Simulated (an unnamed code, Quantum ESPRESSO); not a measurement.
# AlPd in the L11 ordering: electron–phonon coupling with Quantum ESPRESSO, part 2 of 6

Each step names its level of theory.

So far. Step 2 (Relaxing tightly for phonons): The largest force is now zero by symmetry and the largest stress component 0.0060 GPa. Step 3 (Second program, ground state): With these potentials, mesh and smearing the cell is at 0.090 GPa. The relaxed cell has a = 2.920, c = 12.199 Å (conventional setting).

The structure was built from a prototype and need not be the compound's stable phase.

### 4. Second program, linear response: Methfessel–Paxton smearing of 0.2 eV

Level of this step: DFT PBE, scalar-relativistic, plane waves, GBRV ultrasoft pseudopotentials (Quantum ESPRESSO).

ph.x gives each mode's frequency and linewidth; λ of a mode follows from Gaussian double-delta sums over the k mesh, here at four widths.

Contents of ph.in:

```
phonons and couplings
&inputph
   prefix = 'x'
   outdir = './tmp'
   tr2_ph = 1.0d-15
   fildyn = 'x.dyn'
   fildvscf = 'dvscf'
   ldisp = .true.
   nq1 = 2
   nq2 = 2
   nq3 = 2
   electron_phonon = 'simple'
   el_ph_ngauss = 0
   el_ph_sigma = 0.00734986
   el_ph_nsigma = 4
   alpha_mix(1) = 0.5
   amass(1) = 26.9815
   amass(2) = 106.42
/
```

Started as:

```sh
$ OMP_NUM_THREADS=1 mpirun -n 4 ph.x -nk 4 -in ph.in > ph.x.log
```

The program printed:

```text
[banner, memory and clock lines left out]
Program PHONON v.7.5

     ./tmp/x.save/

     IMPORTANT: XC functional enforced from input :
     Exchange-correlation= PBE
                           (   1   4   3   4   0   0   0)
     Any further DFT definition will be discarded
     Please, verify this is what you really want

     G-vector sticks info

     negative rho (up, down):  7.909E-02 0.000E+00
     Reading collected, re-writing distributed wavefunctions in ./tmp/

     Dynamical matrices for ( 2, 2, 2)  uniform grid of q-points
     (   4 q-points):
       N         xq(1)         xq(2)         xq(3)
       1   0.000000000   0.000000000   0.000000000
       2   0.251190566   0.251190566  -0.814877864
       3   0.502381131  -0.563687299  -0.563687299
       4  -0.312496733  -0.312496733  -0.312496733

     Number and degeneracy of irreps per q-point
       N         xq(1)         xq(2)         xq(3)   N irreps
       1   0.000000000   0.000000000   0.000000000       4
        1   1   2   2
       2   0.251190566   0.251190566  -0.814877864       6
     No degeneracy
       3   0.502381131  -0.563687299  -0.563687299       6
     No degeneracy
       4  -0.312496733  -0.312496733  -0.312496733       4
        1   2   1   2

     Saving dvscf to file. Distribute only q points, not irreducible representations.

     Calculation of q =    0.0000000   0.0000000   0.0000000

     phonons and couplings

     bravais-lattice index     =            0
     lattice parameter (alat)  =       8.3184  a.u.
     unit-cell volume          =     202.5887 (a.u.)^3
     number of atoms/cell      =            2
     number of atomic types    =            2
     kinetic-energy cut-off    =      45.0000  Ry
     charge density cut-off    =     360.0000  Ry
     convergence threshold     =      1.0E-15
     beta                      =       0.5000
     number of iterations used =            4
     Exchange-correlation= PBE
                           (   1   4   3   4   0   0   0)

     celldm(1)=    8.31841  celldm(2)=    0.00000  celldm(3)=    0.00000
     celldm(4)=    0.00000  celldm(5)=    0.00000  celldm(6)=    0.00000

     crystal axes: (cart. coord. in units of alat)
               a(1) = (  0.8460  0.3770  0.3770 )
               a(2) = (  0.3770  0.8460  0.3770 )
               a(3) = (  0.3770  0.3770  0.8460 )

     reciprocal axes: (cart. coord. in units 2 pi/alat)
               b(1) = (  1.6298 -0.5024 -0.5024 )
               b(2) = ( -0.5024  1.6298 -0.5024 )
               b(3) = ( -0.5024 -0.5024  1.6298 )

     Atoms inside the unit cell:

     Cartesian axes

     site n.  atom      mass           positions (alat units)
        1  Al     26.9815   tau(    1) = (    0.00000    0.00000    0.00000  )
        2  Pd    106.4200   tau(    2) = (    0.80001    0.80001    0.80001  )

     Computing dynamical matrix for
                    q = (   0.0000000   0.0000000   0.0000000 )

     13 Sym.Ops. (with q -> -q+G )

     G cutoff =  630.9912  (  23405 G-vectors)     FFT grid: ( 54, 54, 54)
     G cutoff =  315.4956  (   8301 G-vectors)  smooth grid: ( 36, 36, 36)

     number of k points=    65  Methfessel-Paxton smearing, width (Ry)=  0.0147

     PseudoPot. # 1 for Al read from file:
     ./pseudo/Al.upf
     Pseudo is Ultrasoft + core correction, Zval =  3.0
     Using radial grid of  893 points,  3 beta functions with:
                l(1) =   0
                l(2) =   1
                l(3) =   2
     Q(r) pseudized with  8 coefficients,  rinner =    0.900   0.900   0.900
                                                       0.900   0.900

     PseudoPot. # 2 for Pd read from file:
     ./pseudo/Pd.upf
     Pseudo is Ultrasoft + core correction, Zval = 16.0
     Using radial grid of  887 points,  6 beta functions with:
                l(1) =   0
                l(2) =   0
                l(3) =   1
                l(4) =   1
                l(5) =   2
                l(6) =   2
     Q(r) pseudized with  8 coefficients,  rinner =    1.130   1.130   1.130
                                                       1.130   1.130

     Mode symmetry, D_3d (-3m)  point group:

     Atomic displacements:
     There are    4 irreducible representations

     Representation     1      1 modes -  To be done

     Representation     2      1 modes -  To be done

     Representation     3      2 modes -  To be done

     Representation     4      2 modes -  To be done

     Alpha used in Ewald sum =   2.8000

     negative rho (up, down):  7.909E-02 0.000E+00

     Representation #   1 mode #   1

     Self-consistent Calculation

     Pert. #  1: Fermi energy shift (Ry) =     0.0000E+00     0.0000E+00

      thresh= 1.000E-02 alpha_mix =  0.500 |ddv_scf|^2 =  5.334E-07

     Pert. #  1: Fermi energy shift (Ry) =     0.0000E+00     0.0000E+00

      thresh= 7.303E-05 alpha_mix =  0.500 |ddv_scf|^2 =  6.411E-08

     Pert. #  1: Fermi energy shift (Ry) =     0.0000E+00     0.0000E+00

      thresh= 2.532E-05 alpha_mix =  0.500 |ddv_scf|^2 =  6.175E-09

     Pert. #  1: Fermi energy shift (Ry) =     0.0000E+00     0.0000E+00

      thresh= 7.858E-06 alpha_mix =  0.500 |ddv_scf|^2 =  1.210E-11

     Pert. #  1: Fermi energy shift (Ry) =     0.0000E+00     0.0000E+00

      thresh= 3.479E-07 alpha_mix =  0.500 |ddv_scf|^2 =  1.139E-12

     Pert. #  1: Fermi energy shift (Ry) =     0.0000E+00     0.0000E+00

      thresh= 1.067E-07 alpha_mix =  0.500 |ddv_scf|^2 =  2.272E-14

     Pert. #  1: Fermi energy shift (Ry) =     0.0000E+00     0.0000E+00

      thresh= 1.507E-08 alpha_mix =  0.500 |ddv_scf|^2 =  2.178E-16

     End of self-consistent calculation

     Convergence has been achieved

     Representation #   2 mode #   2

     Self-consistent Calculation

     Pert. #  1: Fermi energy shift (Ry) =    -3.5293E-23     6.2693E-38

      thresh= 1.000E-02 alpha_mix =  0.500 |ddv_scf|^2 =  7.733E-05

     Pert. #  1: Fermi energy shift (Ry) =     1.1029E-24    -1.9592E-39

      thresh= 8.794E-04 alpha_mix =  0.500 |ddv_scf|^2 =  7.305E-06

     Pert. #  1: Fermi energy shift (Ry) =    -5.5145E-25     1.9592E-39

      thresh= 2.703E-04 alpha_mix =  0.500 |ddv_scf|^2 =  5.548E-08

     Pert. #  1: Fermi energy shift (Ry) =     3.4466E-26     1.5306E-41

      thresh= 2.355E-05 alpha_mix =  0.500 |ddv_scf|^2 =  4.540E-10

     Pert. #  1: Fermi energy shift (Ry) =     8.6165E-27     7.6530E-42

      thresh= 2.131E-06 alpha_mix =  0.500 |ddv_scf|^2 =  1.487E-11

     Pert. #  1: Fermi energy shift (Ry) =     8.6165E-27     9.5662E-43

      thresh= 3.856E-07 alpha_mix =  0.500 |ddv_scf|^2 =  7.485E-13

     Pert. #  1: Fermi energy shift (Ry) =     8.6165E-27     9.5662E-43

[...]
PseudoPot. # 2 for Pd read from file:
     ./pseudo/Pd.upf
     Pseudo is Ultrasoft + core correction, Zval = 16.0
     Using radial grid of  887 points,  6 beta functions with:
[...]
Q(r) pseudized with  8 coefficients,  rinner =    1.130   1.130   1.130
                                                       1.130   1.130

     atomic species   valence    mass     pseudopotential
     Al                3.00    26.98150     Al( 1.00)
     Pd               16.00   106.42000     Pd( 1.00)

     12 Sym. Ops., with inversion, found

   Cartesian axes

     site n.     atom                  positions (alat units)
         1        Al     tau(   1) = (   0.0000000   0.0000000   0.0000000  )
         2        Pd     tau(   2) = (   0.8000084   0.8000084   0.8000084  )

     number of k points=   130  Methfessel-Paxton smearing, width (Ry)=  0.0147

     Number of k-points >= 100: set verbosity='high' to print them.

     Dense  grid:    23405 G-vectors     FFT dimensions: (  54,  54,  54)

     Smooth grid:     8301 G-vectors     FFT dimensions: (  36,  36,  36)

     The potential is recalculated from file :
     ./tmp/_ph0/x.q_4/x.save/charge-density

     negative rho (up, down):  7.909E-02 0.000E+00
     Starting wfcs are   16 atomic +    3 random wfcs

     Band Structure Calculation
     Davidson diagonalization with overlap

     ethr =  5.26E-11,  avg # of iterations = 14.8

     End of band structure calculation

     Number of k-points >= 100: set verbosity='high' to print the bands.

     the Fermi energy is    14.0129 ev

     Writing config to output data dir ./tmp/_ph0/x.q_4/x.save/ :
     XML data file

     phonons and couplings

     bravais-lattice index     =            0
     lattice parameter (alat)  =       8.3184  a.u.
     unit-cell volume          =     202.5887 (a.u.)^3
     number of atoms/cell      =            2
     number of atomic types    =            2
     kinetic-energy cut-off    =      45.0000  Ry
     charge density cut-off    =     360.0000  Ry
     convergence threshold     =      1.0E-15
     beta                      =       0.5000
     number of iterations used =            4
     Exchange-correlation= PBE
                           (   1   4   3   4   0   0   0)

     celldm(1)=    8.31841  celldm(2)=    0.00000  celldm(3)=    0.00000
     celldm(4)=    0.00000  celldm(5)=    0.00000  celldm(6)=    0.00000

     crystal axes: (cart. coord. in units of alat)
               a(1) = (  0.8460  0.3770  0.3770 )
               a(2) = (  0.3770  0.8460  0.3770 )
               a(3) = (  0.3770  0.3770  0.8460 )

     reciprocal axes: (cart. coord. in units 2 pi/alat)
               b(1) = (  1.6298 -0.5024 -0.5024 )
               b(2) = ( -0.5024  1.6298 -0.5024 )
               b(3) = ( -0.5024 -0.5024  1.6298 )

     Atoms inside the unit cell:

     Cartesian axes

     site n.  atom      mass           positions (alat units)
        1  Al     26.9815   tau(    1) = (    0.00000    0.00000    0.00000  )
        2  Pd    106.4200   tau(    2) = (    0.80001    0.80001    0.80001  )

     Computing dynamical matrix for
                    q = (  -0.3124967  -0.3124967  -0.3124967 )

     13 Sym.Ops. (with q -> -q+G )

     G cutoff =  630.9912  (  23405 G-vectors)     FFT grid: ( 54, 54, 54)
     G cutoff =  315.4956  (   8301 G-vectors)  smooth grid: ( 36, 36, 36)

     number of k points=   130  Methfessel-Paxton smearing, width (Ry)=  0.0147

     PseudoPot. # 1 for Al read from file:
     ./pseudo/Al.upf
     Pseudo is Ultrasoft + core correction, Zval =  3.0
     Using radial grid of  893 points,  3 beta functions with:
[...]
l(2) =   1
                l(3) =   2
     Q(r) pseudized with  8 coefficients,  rinner =    0.900   0.900   0.900
                                                       0.900   0.900

     PseudoPot. # 2 for Pd read from file:
     ./pseudo/Pd.upf
     Pseudo is Ultrasoft + core correction, Zval = 16.0
     Using radial grid of  887 points,  6 beta functions with:
                l(1) =   0
                l(2) =   0
                l(3) =   1
                l(4) =   1
                l(5) =   2
                l(6) =   2
     Q(r) pseudized with  8 coefficients,  rinner =    1.130   1.130   1.130
                                                       1.130   1.130

     Mode symmetry, D_3d (-3m)  point group:

     Atomic displacements:
     There are    4 irreducible representations

     Representation     1      1 modes -  To be done

     Representation     2      2 modes -  To be done

     Representation     3      1 modes -  To be done

     Representation     4      2 modes -  To be done

     Alpha used in Ewald sum =   2.8000

     negative rho (up, down):  7.909E-02 0.000E+00

     Representation #   1 mode #   1

     Self-consistent Calculation

[...]
End of self-consistent calculation

     Convergence has been achieved

     Representation #   2 modes #   2   3

     Self-consistent Calculation

[...]
End of self-consistent calculation

     Convergence has been achieved

     Representation #   3 mode #   4

     Self-consistent Calculation

[...]
thresh= 4.359E-09 alpha_mix =  0.500 |ddv_scf|^2 =  1.504E-15

      thresh= 3.878E-09 alpha_mix =  0.500 |ddv_scf|^2 =  7.448E-18

     End of self-consistent calculation

     Convergence has been achieved

     Representation #   4 modes #   5   6

     Self-consistent Calculation

      thresh= 1.000E-02 alpha_mix =  0.500 |ddv_scf|^2 =  1.820E-08

      thresh= 1.349E-05 alpha_mix =  0.500 |ddv_scf|^2 =  4.155E-09

      thresh= 6.446E-06 alpha_mix =  0.500 |ddv_scf|^2 =  8.470E-12

      thresh= 2.910E-07 alpha_mix =  0.500 |ddv_scf|^2 =  7.867E-14

      thresh= 2.805E-08 alpha_mix =  0.500 |ddv_scf|^2 =  1.015E-14

      thresh= 1.007E-08 alpha_mix =  0.500 |ddv_scf|^2 =  3.490E-17

     End of self-consistent calculation

     Convergence has been achieved

     Number of q in the star =    1
     List of q in the star:
          1  -0.312496733  -0.312496733  -0.312496733

     Diagonalizing the dynamical matrix

     q = (   -0.312496733  -0.312496733  -0.312496733 )

 **************************************************************************
     freq (    1) =       1.651518 [THz] =      55.088715 [cm-1]
     freq (    2) =       1.651518 [THz] =      55.088715 [cm-1]
     freq (    3) =       4.148648 [THz] =     138.384013 [cm-1]
     freq (    4) =       4.781727 [THz] =     159.501247 [cm-1]
     freq (    5) =       4.781727 [THz] =     159.501247 [cm-1]
     freq (    6) =      10.205122 [THz] =     340.406234 [cm-1]
 **************************************************************************

     Mode symmetry, D_3d (-3m)  point group:

     freq (   1-   2) =         55.1  [cm-1]   --> E_g  L_3
     freq (   3-   3) =        138.4  [cm-1]   --> A_1g L_1
     freq (   4-   5) =        159.5  [cm-1]   --> E_u  L_3'
     freq (   6-   6) =        340.4  [cm-1]   --> A_2u L_2'

     Gaussian Broadening:   0.007 Ry, ngauss=   0
     DOS =  9.783517 states/spin/Ry/Unit Cell at Ef= 14.015429 eV
     double delta at Ef =625.056449
[...]
Gaussian Broadening:   0.015 Ry, ngauss=   0
     DOS =  6.789422 states/spin/Ry/Unit Cell at Ef= 13.992500 eV
     double delta at Ef =176.401572
[...]
Gaussian Broadening:   0.022 Ry, ngauss=   0
     DOS =  5.468295 states/spin/Ry/Unit Cell at Ef= 13.967533 eV
     double delta at Ef = 97.159956
[...]
lambda(    5)=  0.0019   gamma=    0.23 GHz
     lambda(    6)=  0.0286   gamma=   15.57 GHz

     Gaussian Broadening:   0.029 Ry, ngauss=   0
     DOS =  5.030637 states/spin/Ry/Unit Cell at Ef= 13.949760 eV
     double delta at Ef = 81.197085
     lambda(    1)=  0.7250   gamma=    9.50 GHz
     lambda(    2)=  0.7250   gamma=    9.50 GHz
     lambda(    3)=  0.0571   gamma=    4.72 GHz
     lambda(    4)=  0.0024   gamma=    0.27 GHz
     lambda(    5)=  0.0024   gamma=    0.27 GHz
     lambda(    6)=  0.0195   gamma=    9.75 GHz
```

Numbers from this step:

| Property | Result |
| --- | --- |
| highest frequency, solved or plainly interpolated | 340.4 cm⁻¹ |
| omega log against width | 11.13, 12.25, 12.41, 12.19 meV, at widths 0.1 to 0.4 eV |

As ph.x prints them, no sum rule imposed; at the zone centre the sum is no linewidth. Double-delta sums:

```
 q1   q2   q3  star  mode  omega (meV)  lambda_q, sigma 0.1 eV  lambda_q, sigma 0.2 eV  lambda_q, sigma 0.3 eV  lambda_q, sigma 0.4 eV  half width at sigma 0.2 (meV)
  0    0    0     1     1      -0.5753                       0                       0                       0                       0                              0
  0    0    0     1     2      -0.5753                       0                       0                       0                       0                              0
  0    0    0     1     3       0.5605                       0                       0                       0                       0                              0
  0    0    0     1     4        19.54                       0                 4.00e-4                   0.005                  0.0097                        2.07e-4
  0    0    0     1     5        19.54                       0                 4.00e-4                   0.005                  0.0097                        2.07e-4
  0    0    0     1     6        36.37                       0                       0                       0                 1.00e-4                              0
  0    0  0.5     3     1        13.61                  0.0808                  0.0755                  0.0579                  0.0488                        0.02196
  0    0  0.5     3     2        14.21                  0.0965                  0.0807                  0.0626                  0.0515                        0.02556
  0    0  0.5     3     3        23.96                  0.0027                  0.0067                  0.0068                  0.0077                       0.006038
  0    0  0.5     3     4         25.1                   0.066                  0.0379                  0.0271                  0.0238                        0.03739
  0    0  0.5     3     5         34.2                  0.2203                  0.1659                  0.1294                  0.1091                         0.3042
  0    0  0.5     3     6        35.99                   0.057                  0.0855                  0.0798                   0.077                         0.1737
  0  0.5  0.5     3     1        10.82                  0.9213                  0.5623                  0.3439                  0.2453                         0.1032
  0  0.5  0.5     3     2        13.19                  0.1228                  0.0703                  0.0515                  0.0449                        0.01915
  0  0.5  0.5     3     3        20.13                  0.1818                   0.111                  0.0679                  0.0486                        0.07051
  0  0.5  0.5     3     4         24.9                  0.0189                  0.0124                  0.0089                  0.0069                        0.01203
  0  0.5  0.5     3     5        33.48                  0.0725                  0.0443                  0.0279                  0.0218                        0.07783
  0  0.5  0.5     3     6        37.42                 9.00e-4                 7.00e-4                  0.0032                  0.0065                       0.001572
0.5  0.5  0.5     1     1         6.83                   2.244                   1.016                  0.7553                   0.725                        0.07428
0.5  0.5  0.5     1     2         6.83                   2.244                   1.016                  0.7553                   0.725                        0.07428
0.5  0.5  0.5     1     3        17.16                    0.37                  0.1378                   0.079                  0.0571                        0.06361
0.5  0.5  0.5     1     4        19.78                   0.005                  0.0019                  0.0019                  0.0024                       0.001158
0.5  0.5  0.5     1     5        19.78                   0.005                  0.0019                  0.0019                  0.0024                       0.001158
0.5  0.5  0.5     1     6         42.2                  0.1475                  0.0516                  0.0286                  0.0195                         0.1441
```

Mean over the q mesh without its centre; few wavevectors enter, so none of the widths can be taken as converged. Coupling constant λ, lambda against Gaussian width:

| Gaussian width (eV) | coupling constant λ, lambda |
| --- | --- |
| 0.100 | 1.51 |
| 0.200 | 0.855 |
| 0.300 | 0.603 |
| 0.400 | 0.515 |

λ runs from 1.51 at 0.1 eV to 0.515 at 0.4 eV.

(Part 2 of 6 ends here.)

[Logs are printed without paths, hosts, clocks, repeated set-up lines and the standing remarks that a program may print on its own settings, such as how far it seeks lower states.]

[Hosts, paths, dates, database ids (printed as entryN), source tags and the programs' standing remarks are cut or masked in the printed files.]
